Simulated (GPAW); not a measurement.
Consider Se on a S site in VS2 (monolayer).

```xyz
21
Lattice="-7.9250 2.7453 0.0000 1.5850 -8.2359 0.0000 0.0000 0.0000 12.5700" Properties=species:S:1:pos:R:3
V    -0.0257   -0.0141    6.2715
V    -3.1700    0.0000    6.2709
V    -6.3419    0.0016    6.2726
V    -1.5854   -2.7477    6.2726
V    -4.7544   -2.7160    6.2715
V     0.0023   -5.4898    6.2726
V    -3.1449   -5.5058    6.2715
Se   -4.7550   -4.5755    7.9464
S    -0.0065   -7.3211    7.7614
S    -4.7515    0.9096    7.7614
S    -0.0054   -1.8362    7.7625
S    -3.1670   -1.8244    7.7614
S    -6.3425   -1.8225    7.7625
S    -1.5771   -4.5772    7.7625
S    -4.7550   -4.5755    4.8480
S    -0.0039   -7.3176    4.7867
S    -4.7558    0.9102    4.7867
S     0.0005   -1.8347    4.7877
S    -3.1653   -1.8284    4.7867
S    -6.3441   -1.8284    4.7877
S    -1.5814   -4.5728    4.7877
```

Absorber: atom 8, with 3 V at 2.50 Å (pyramidal; the defect atom itself). Method: GPAW, PBE, excited-electron core hole (neutral cell), 21-atom cell with 8.4 Å between holes, 3×3×1 k points, dipole transitions, Gaussian full width 2.33 eV up to 4 eV, rising linearly to 3.5 eV at 25 eV.

Question: Where do the maxima of the Se K edge fall?

Main maxima up to 22 eV above the zero (height): 2.0 eV (1.90) and 12.2 eV (1.37). A K edge sees empty p states; the first features are Se p mixed into the empty d states of the V neighbours, and the broad ones above probably into the cations' higher empty bands. 

The Se K spectrum (energy from the lowest empty level; intensity scaled to a mean of 1 over the first 20 eV):

| E (eV) | isotropic | ε ∥ x | ε ∥ z |
| --- | --- | --- | --- |
| -2.0 | 0.01 | 0.01 | 0.00 |
| -1.4 | 0.04 | 0.05 | 0.01 |
| -0.8 | 0.12 | 0.16 | 0.04 |
| -0.2 | 0.32 | 0.42 | 0.13 |
| 0.4 | 0.74 | 0.92 | 0.37 |
| 1.0 | 1.32 | 1.59 | 0.77 |
| 1.6 | 1.79 | 2.08 | 1.22 |
| 2.2 | 1.89 | 2.09 | 1.49 |
| 2.8 | 1.58 | 1.65 | 1.43 |
| 3.4 | 1.09 | 1.07 | 1.12 |
| 4.0 | 0.62 | 0.57 | 0.72 |
| 4.6 | 0.32 | 0.26 | 0.45 |
| 5.2 | 0.22 | 0.12 | 0.41 |
| 5.8 | 0.27 | 0.11 | 0.59 |
| 6.4 | 0.42 | 0.18 | 0.88 |
| 7.0 | 0.60 | 0.32 | 1.17 |
| 7.6 | 0.79 | 0.52 | 1.33 |
| 8.2 | 0.92 | 0.73 | 1.31 |
| 8.8 | 1.00 | 0.93 | 1.14 |
| 9.4 | 1.04 | 1.08 | 0.96 |
| 10.0 | 1.08 | 1.19 | 0.87 |
| 10.6 | 1.16 | 1.29 | 0.91 |
| 11.2 | 1.26 | 1.38 | 1.02 |
| 11.8 | 1.34 | 1.44 | 1.14 |
| 12.4 | 1.37 | 1.42 | 1.25 |
| 13.0 | 1.32 | 1.32 | 1.31 |
| 13.6 | 1.23 | 1.19 | 1.31 |
| 14.2 | 1.13 | 1.08 | 1.24 |
| 14.8 | 1.05 | 1.02 | 1.10 |
| 15.4 | 0.98 | 0.99 | 0.97 |
| 16.0 | 0.93 | 0.97 | 0.86 |
| 16.6 | 0.90 | 0.94 | 0.82 |
| 17.2 | 0.88 | 0.90 | 0.84 |
| 17.8 | 0.88 | 0.88 | 0.90 |
| 18.4 | 0.91 | 0.87 | 0.98 |
| 19.0 | 0.95 | 0.89 | 1.08 |
| 19.6 | 1.03 | 0.95 | 1.18 |
| 20.2 | 1.12 | 1.05 | 1.27 |
| 20.8 | 1.22 | 1.17 | 1.31 |
| 21.4 | 1.29 | 1.28 | 1.31 |
| 22.0 | 1.33 | 1.37 | 1.25 |
| 22.6 | 1.32 | 1.40 | 1.15 |

The run has no spin polarisation, although V can carry a moment. The script folds with a Gaussian, whereas the core hole's own line is a Lorentzian, so the onset is too steep and the first peak too high. The cell shows no gap over 0.35 eV; the host's own band filling, the defect's levels or the functional may be the cause. Some eV above the zero the states pass the vacuum level, and features normal to the sheet may then be states of the box. In so small a cell the defects form an ordered array, and no site is far from one.

Wall times of the underlying runs (GPAW, PBE, V7SeS13, 21 atoms, k-mesh 2×2×1, cutoff 400 eV), all on 4 MPI ranks of Arm Neoverse V1, shared host:

| run | spectrum's k-mesh | empty bands | core hole | wall time |
| --- | --- | --- | --- | --- |
| SCF | – | – | – | 70 s |
| core-level spectrum | 3×3×1 | 249 | XCH | 7.4 min |

[Banner, clock and machine lines of the logs are left out without a mark of their own.]

[Logs are printed without paths, hosts, clocks, repeated set-up lines and the standing remarks that a program may print on its own settings, such as how far it seeks lower states.]

[Hosts, paths, dates, database ids (printed as entryN), source tags and the programs' standing remarks are cut or masked in the printed files.]

[Lists of maxima count a maximum above −3 eV only where it reaches 4 % of the highest in the window and stands out from its surroundings by 2 % of it (1.5 % where it reaches 55 %); shoulders and weaker maxima are passed over, and of the rest the first, up to two pre-edge ones and the few strongest are named.]
